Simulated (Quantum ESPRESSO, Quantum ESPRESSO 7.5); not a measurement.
# MgO, rock salt type, strained in the (001) plane: a series in biaxial strain in the plane

Wanted: a table for MgO, rock salt type, strained in the (001) plane against biaxial strain in the plane, and what can be fitted to it.

Calculated with Quantum ESPRESSO 7.5; plane-wave DFT, PBE, GBRV ultrasoft pseudopotentials.

**1. Set-up**

It takes space group Fm-3m (No. 225, cubic). Conventional cell: a = 4.260 Å, b = 4.260 Å, c = 4.260 Å, α = 90.00°, β = 90.00°, γ = 90.00°. Nearest to Mg lie 6 O at 2.13 Å. Nearest to O lie 6 Mg at 2.13 Å. Farther neighbours and most contacts between anions are not listed.

Structure file:

```cif
data_structure
_symmetry_space_group_name_H-M 'P 1'
_symmetry_Int_Tables_number 1
_cell_length_a 3.0123
_cell_length_b 3.0123
_cell_length_c 4.2600
_cell_angle_alpha 90.000
_cell_angle_beta 90.000
_cell_angle_gamma 90.000
_cell_volume 38.65
loop_
_atom_site_label
_atom_site_type_symbol
_atom_site_fract_x
_atom_site_fract_y
_atom_site_fract_z
_atom_site_occupancy
Mg1 Mg 0.00000 0.00000 0.00000 1
O2 O 0.50000 0.50000 0.00000 1
Mg3 Mg 0.50000 0.50000 0.50000 1
O4 O 0.00000 0.00000 0.50000 1
```

Set-up: The cubic cell is relaxed first; each member is held at its strain in the plane while the axis along [001] relaxes. pwcond (ikind = 0) gives the complex bands along [001] at three points across. Fixed occupations.

Members -2, -1, 0, 1 and 2 took the same steps and show in the table alone.

**2. Variable-cell relaxation of the reference**

The bulk crystal is relaxed in cell and atoms; the members are built on its lattice constants.

Input file ref.vc.in:

```
&control
  prefix = 'ref.vc'
  outdir = './out'
  pseudo_dir = './pseudo'
  nstep = 40
  forc_conv_thr = 0.001
  calculation = 'vc-relax'
/
&system
  ibrav = 0
  nat = 4
  ntyp = 2
  ecutwfc = 50
  ecutrho = 250
  occupations = 'fixed'
/
&electrons
  conv_thr = 1e-10
  mixing_beta = 0.6
  electron_maxstep = 120
/
&ions
/
&cell
  press_conv_thr = 0.2
/
ATOMIC_SPECIES
  Mg  24.3050  mg_pbe_v1.4.uspp.F.UPF
  O   15.9990  o_pbe_v1.2.uspp.F.UPF
CELL_PARAMETERS angstrom
  3.01227488785469 0.00000000000000 0.00000000000000
  0.00000000000000 3.01227488785469 0.00000000000000
  0.00000000000000 0.00000000000000 4.26000000000000
ATOMIC_POSITIONS crystal
  Mg  0.000000000000 0.000000000000 0.000000000000
  O   0.500000000000 0.500000000000 0.000000000000
  Mg  0.500000000000 0.500000000000 0.500000000000
  O   0.000000000000 0.000000000000 0.500000000000
K_POINTS automatic
  8 8 6 0 0 0
```

The run is started by

```bash
$ OMP_NUM_THREADS=1 mpirun -n 4 pw.x -nk 4 -in ref.vc.in > ref.vc.out
```

The log of the run:

```text
Program PWSCF v.7.5 starts
[citation notice left out]

     Parallel version (MPI & OpenMP), running on       4 processor cores
     Number of MPI processes:                 4
     Threads/MPI process:                     1

     MPI processes distributed on     1 nodes
[...]
Current dimensions of program PWSCF are:
     Max number of different atomic species (ntypx) = 10
     Max number of k-points (npk) =  40000
     Max angular momentum in pseudopotentials (lmaxx) =  4
     Found identity + ( -0.5000 -0.5000 -0.5000) symmetry
     This is a supercell, fractional translations are disabled
     Message from routine setup:
     using ibrav=0 with symmetry is DISCOURAGED, use correct ibrav instead

     K-points division:     npool     =       4
     Subspace diagonalization in iterative solution of the eigenvalue problem:
     a serial algorithm will be used

     G-vector sticks info
     --------------------
     sticks:   dense  smooth     PW     G-vecs:    dense   smooth      PW
     Sum         657     517    161                17401    12449    2173

     Using Slab Decomposition

     bravais-lattice index     =            0
     lattice parameter (alat)  =       5.6924  a.u.
     unit-cell volume          =     260.8527 (a.u.)^3
     number of atoms/cell      =            4
     number of atomic types    =            2
     number of electrons       =        32.00
     number of Kohn-Sham states=           16
     kinetic-energy cutoff     =      50.0000  Ry
     charge density cutoff     =     250.0000  Ry
     scf convergence threshold =      1.0E-10
     mixing beta               =       0.6000
     number of iterations used =            8  plain     mixing
     energy convergence thresh.=      1.0E-04
     force convergence thresh. =      1.0E-03
     press convergence thresh. =      2.0E-01
     Exchange-correlation= SLA  PW   PBE  PBE
                           (   1   4   3   4   0   0   0)
     nstep                     =           40

     celldm(1)=   5.692375  celldm(2)=   0.000000  celldm(3)=   0.000000
     celldm(4)=   0.000000  celldm(5)=   0.000000  celldm(6)=   0.000000

     crystal axes: (cart. coord. in units of alat)
               a(1) = (   1.000000   0.000000   0.000000 )
               a(2) = (   0.000000   1.000000   0.000000 )
               a(3) = (   0.000000   0.000000   1.414214 )

     reciprocal axes: (cart. coord. in units 2 pi/alat)
               b(1) = (  1.000000  0.000000  0.000000 )
               b(2) = (  0.000000  1.000000  0.000000 )
               b(3) = (  0.000000  0.000000  0.707107 )

     PseudoPot. # 1 for Mg read from file:
     ./pseudo/mg_pbe_v1.4.uspp.F.UPF
     Pseudo is Ultrasoft, Zval = 10.0
     Generated by new atomic code, or converted to UPF format
     Using radial grid of  821 points,  7 beta functions with:
                l(1) =   0
                l(2) =   0
                l(3) =   0
                l(4) =   1
                l(5) =   1
                l(6) =   2
                l(7) =   2
     Q(r) pseudized with  8 coefficients,  rinner =    1.200   1.200   1.200
                                                       1.200   1.200

     PseudoPot. # 2 for O  read from file:
     ./pseudo/o_pbe_v1.2.uspp.F.UPF
     Pseudo is Ultrasoft + core correction, Zval =  6.0
     Generated by new atomic code, or converted to UPF format
     Using radial grid of  737 points,  5 beta functions with:
                l(1) =   0
                l(2) =   0
                l(3) =   1
                l(4) =   1
                l(5) =   2
     Q(r) pseudized with  8 coefficients,  rinner =    0.900   0.900   0.900
                                                       0.900   0.900

     atomic species   valence    mass     pseudopotential
     Mg               10.00    24.30500     Mg( 1.00)
     O                 6.00    15.99900     O ( 1.00)

     16 Sym. Ops., with inversion, found

   Cartesian axes

     site n.     atom                  positions (alat units)
         1        Mg     tau(   1) = (   0.0000000   0.0000000   0.0000000  )
         2        O      tau(   2) = (   0.5000000   0.5000000   0.0000000  )
         3        Mg     tau(   3) = (   0.5000000   0.5000000   0.7071068  )
         4        O      tau(   4) = (   0.0000000   0.0000000   0.7071068  )

     number of k points=    60
                       cart. coord. in units 2pi/alat
        k(    1) = (   0.0000000   0.0000000   0.0000000), wk =   0.0052083
        k(    2) = (   0.0000000   0.0000000   0.1178511), wk =   0.0104167
        k(    3) = (   0.0000000   0.0000000   0.2357023), wk =   0.0104167
        k(    4) = (   0.0000000   0.0000000  -0.3535534), wk =   0.0052083
        k(    5) = (   0.0000000   0.1250000   0.0000000), wk =   0.0208333
        k(    6) = (   0.0000000   0.1250000   0.1178511), wk =   0.0416667
        k(    7) = (   0.0000000   0.1250000   0.2357023), wk =   0.0416667
        k(    8) = (   0.0000000   0.1250000  -0.3535534), wk =   0.0208333
        k(    9) = (   0.0000000   0.2500000   0.0000000), wk =   0.0208333
        k(   10) = (   0.0000000   0.2500000   0.1178511), wk =   0.0416667
[...]
k(   60) = (  -0.5000000  -0.5000000  -0.3535534), wk =   0.0052083

     Dense  grid:    17401 G-vectors     FFT dimensions: (  30,  30,  45)

     Smooth grid:    12449 G-vectors     FFT dimensions: (  25,  25,  40)

     Estimated max dynamical RAM per process >      39.59 MB

     Estimated total dynamical RAM >     145.60 MB

     Check: negative core charge=   -0.000004

     Initial potential from superposition of free atoms

     starting charge      31.3995, renormalised to      32.0000
     Starting wfcs are   18 randomized atomic wfcs

     total cpu time spent up to now is        1.1 secs

     per-process dynamical memory:    30.1 Mb

     Self-consistent Calculation

     iteration #  1     ecut=    50.00 Ry     beta= 0.60
     Davidson diagonalization with overlap
     ethr =  1.00E-02,  avg # of iterations =  2.0

     total cpu time spent up to now is        1.3 secs

     total energy              =    -315.44121168 Ry
     estimated scf accuracy    <       0.79552168 Ry

     iteration #  2     ecut=    50.00 Ry     beta= 0.60
[...]
total energy              =    -315.68917119 Ry
     estimated scf accuracy    <       0.36963995 Ry

     iteration #  3     ecut=    50.00 Ry     beta= 0.60
[...]
total energy              =    -315.74658503 Ry
     estimated scf accuracy    <       0.00625551 Ry

[...]
bravais-lattice index     =            0
     lattice parameter (alat)  =       5.6924  a.u.
     unit-cell volume          =     259.5933 (a.u.)^3
     number of atoms/cell      =            4
     number of atomic types    =            2
     number of electrons       =        32.00
     number of Kohn-Sham states=           16
     kinetic-energy cutoff     =      50.0000  Ry
     charge density cutoff     =     250.0000  Ry
     scf convergence threshold =      1.0E-12
     mixing beta               =       0.6000
     number of iterations used =            8  plain     mixing
     press convergence thresh. =      2.0E-01
     Exchange-correlation= SLA  PW   PBE  PBE
                           (   1   4   3   4   0   0   0)

     celldm(1)=   5.692375  celldm(2)=   0.000000  celldm(3)=   0.000000
     celldm(4)=   0.000000  celldm(5)=   0.000000  celldm(6)=   0.000000

     crystal axes: (cart. coord. in units of alat)
               a(1) = (   0.998388   0.000000   0.000000 )
               a(2) = (   0.000000   0.998388   0.000000 )
               a(3) = (   0.000000   0.000000   1.411934 )

     reciprocal axes: (cart. coord. in units 2 pi/alat)
               b(1) = (  1.001615  0.000000  0.000000 )
               b(2) = (  0.000000  1.001615  0.000000 )
               b(3) = (  0.000000  0.000000  0.708249 )

     PseudoPot. # 1 for Mg read from file:
     ./pseudo/mg_pbe_v1.4.uspp.F.UPF
     Pseudo is Ultrasoft, Zval = 10.0
     Generated by new atomic code, or converted to UPF format
     Using radial grid of  821 points,  7 beta functions with:
                l(1) =   0
                l(2) =   0
                l(3) =   0
                l(4) =   1
                l(5) =   1
                l(6) =   2
                l(7) =   2
     Q(r) pseudized with  8 coefficients,  rinner =    1.200   1.200   1.200
                                                       1.200   1.200

     PseudoPot. # 2 for O  read from file:
     ./pseudo/o_pbe_v1.2.uspp.F.UPF
     Pseudo is Ultrasoft + core correction, Zval =  6.0
     Generated by new atomic code, or converted to UPF format
     Using radial grid of  737 points,  5 beta functions with:
                l(1) =   0
                l(2) =   0
                l(3) =   1
                l(4) =   1
                l(5) =   2
     Q(r) pseudized with  8 coefficients,  rinner =    0.900   0.900   0.900
                                                       0.900   0.900

     atomic species   valence    mass     pseudopotential
     Mg               10.00    24.30500     Mg( 1.00)
     O                 6.00    15.99900     O ( 1.00)

     16 Sym. Ops., with inversion, found

   Cartesian axes

     site n.     atom                  positions (alat units)
         1        Mg     tau(   1) = (   0.0000000   0.0000000   0.0000000  )
         2        O      tau(   2) = (   0.4991940   0.4991940   0.0000000  )
         3        Mg     tau(   3) = (   0.4991940   0.4991940   0.7059668  )
         4        O      tau(   4) = (   0.0000000   0.0000000   0.7059668  )

     number of k points=    60
                       cart. coord. in units 2pi/alat
        k(    1) = (   0.0000000   0.0000000   0.0000000), wk =   0.0052083
        k(    2) = (   0.0000000   0.0000000   0.1180414), wk =   0.0104167
        k(    3) = (   0.0000000   0.0000000   0.2360829), wk =   0.0104167
        k(    4) = (   0.0000000   0.0000000  -0.3541243), wk =   0.0052083
        k(    5) = (   0.0000000   0.1252018   0.0000000), wk =   0.0208333
        k(    6) = (   0.0000000   0.1252018   0.1180414), wk =   0.0416667
        k(    7) = (   0.0000000   0.1252018   0.2360829), wk =   0.0416667
        k(    8) = (   0.0000000   0.1252018  -0.3541243), wk =   0.0208333
        k(    9) = (   0.0000000   0.2504036   0.0000000), wk =   0.0208333
        k(   10) = (   0.0000000   0.2504036   0.1180414), wk =   0.0416667
[...]
k(   60) = (  -0.5008073  -0.5008073  -0.3541243), wk =   0.0052083

     Dense  grid:    17337 G-vectors     FFT dimensions: (  30,  30,  45)

     Smooth grid:    12401 G-vectors     FFT dimensions: (  25,  25,  40)

     Estimated max dynamical RAM per process >      39.73 MB

     Estimated total dynamical RAM >     146.24 MB

     Check: negative core charge=   -0.000004

     Initial potential from superposition of free atoms

     starting charge      31.3995, renormalised to      32.0000
     Starting wfcs are   18 randomized atomic wfcs

     total cpu time spent up to now is        8.4 secs

     per-process dynamical memory:    36.8 Mb

     Self-consistent Calculation

     iteration #  1     ecut=    50.00 Ry     beta= 0.60
     Davidson diagonalization with overlap
     ethr =  1.00E-06,  avg # of iterations =  5.3

     total cpu time spent up to now is        8.9 secs

     total energy              =    -315.47512529 Ry
     estimated scf accuracy    <       0.75327106 Ry

[...]
iteration # 13     ecut=    50.00 Ry     beta= 0.60
[...]
End of self-consistent calculation

          k = 0.0000 0.0000 0.0000 (  1523 PWs)   bands (ev):

   -64.9409 -64.9309 -31.7518 -31.7127 -31.7127 -31.6870 -31.6870 -31.6870
    -9.5932  -8.1336   3.5380   6.1759   6.1759   7.4771   7.4771   7.4771

          k = 0.0000 0.0000 0.1180 (  1542 PWs)   bands (ev):

   -64.9402 -64.9316 -31.7480 -31.7109 -31.7109 -31.6919 -31.6887 -31.6887
    -9.4974  -8.2323   3.6865   6.2499   6.2499   6.9573   7.3733   7.3733

          k = 0.0000 0.0000 0.2361 (  1562 PWs)   bands (ev):

   -64.9384 -64.9334 -31.7371 -31.7062 -31.7062 -31.7047 -31.6934 -31.6934
    -9.2337  -8.5021   4.1436   5.9203   6.4599   6.4599   7.1047   7.1047

          k = 0.0000 0.0000-0.3541 (  1538 PWs)   bands (ev):

   -64.9361 -64.9357 -31.7216 -31.7211 -31.6999 -31.6999 -31.6996 -31.6996
    -8.8697  -8.8695   4.9108   4.9111   6.7679   6.7679   6.7680   6.7680

          k = 0.0000 0.1252 0.0000 (  1539 PWs)   bands (ev):

   -64.9401 -64.9309 -31.7489 -31.7176 -31.7110 -31.6940 -31.6889 -31.6872
    -9.4856  -8.1188   3.6846   5.7387   6.2284   6.8406   7.3543   7.4336

          k = 0.0000 0.1252 0.1180 (  1556 PWs)   bands (ev):

   -64.9395 -64.9315 -31.7466 -31.7148 -31.7094 -31.7009 -31.6888 -31.6882
    -9.3939  -8.2085   3.7724   5.8720   6.2977   6.3520   7.3387   7.3640

[...]
highest occupied level (ev):     7.4771

!    total energy              =    -315.74790037 Ry
     estimated scf accuracy    <          1.3E-13 Ry

     The total energy is the sum of the following terms:
     one-electron contribution =    -176.66052116 Ry
     hartree contribution      =      97.54020591 Ry
     xc contribution           =     -48.92442515 Ry
     ewald contribution        =    -187.70315997 Ry

     convergence has been achieved in  13 iterations

     Forces acting on atoms (cartesian axes, Ry/au):

     atom    1 type  1   force =     0.00000000    0.00000000    0.00000000
     atom    2 type  2   force =     0.00000000    0.00000000    0.00000000
     atom    3 type  1   force =     0.00000000    0.00000000    0.00000000
     atom    4 type  2   force =     0.00000000    0.00000000    0.00000000

     Total force =     0.000000     Total SCF correction =     0.000000

     Computing stress (Cartesian axis) and pressure

          total   stress  (Ry/bohr**3)                   (kbar)     P=        0.00
   0.00000002   0.00000000   0.00000000            0.00        0.00        0.00
   0.00000000   0.00000002   0.00000000            0.00        0.00        0.00
   0.00000000   0.00000000   0.00000000            0.00        0.00        0.00

[...]
=------------------------------------------------------------------------------=
   JOB DONE.
=------------------------------------------------------------------------------=
```

Elapsed: 13 s, on 4 MPI ranks of AMD EPYC 9R14 (Zen 4), shared host; peak memory 0.34 GiB.

Relaxation path:

```tsv
step	energy less that of the first step (eV)	largest force (eV/Å)	volume (Å³)
1	0.0000	0.0000	38.65
2	-0.0004	0.0000	38.51
3	-0.0004	0.0000	38.47
4	-0.0001	0.0000	38.47
```

```tsv
conventional cell, symmetrised	before	after	change
a (Å)	4.260	4.253	-0.2 %
b (Å)	4.260	4.253	-0.2 %
c (Å)	4.260	4.253	-0.2 %
volume (Å³/atom)	9.66	9.62	-0.5 %
```

Final coordinates:

```xyz
4
Lattice="3.0074 0.0000 0.0000 0.0000 3.0074 0.0000 0.0000 0.0000 4.2531" Properties=species:S:1:pos:R:3 pbc="T T T"
Mg    0.0000    0.0000    0.0000
O     1.5037    1.5037    0.0000
Mg    1.5037    1.5037    2.1266
O     0.0000    0.0000    2.1266
```

 The last row is no step: it is a fresh SCF in the final cell with a new plane-wave basis, +0 meV from the row before.

Read from the output:

- free energy: -4295.9690 eV
- valence top, on the run's zero: 7.477 eV

(Part 1 of 5 ends here.)

[Logs are printed without paths, hosts, clocks, repeated set-up lines and the standing remarks that a program may print on its own settings, such as how far it seeks lower states.]

[Hosts, paths, dates, database ids (printed as entryN), source tags and the programs' standing remarks are cut or masked in the printed files.]

[Maps of the electrostatic potential energy from the unnamed code leave out the sawtooth potential of an applied field or a dipole correction, so their vacuum need not be flat; planar profiles and work functions include it.]
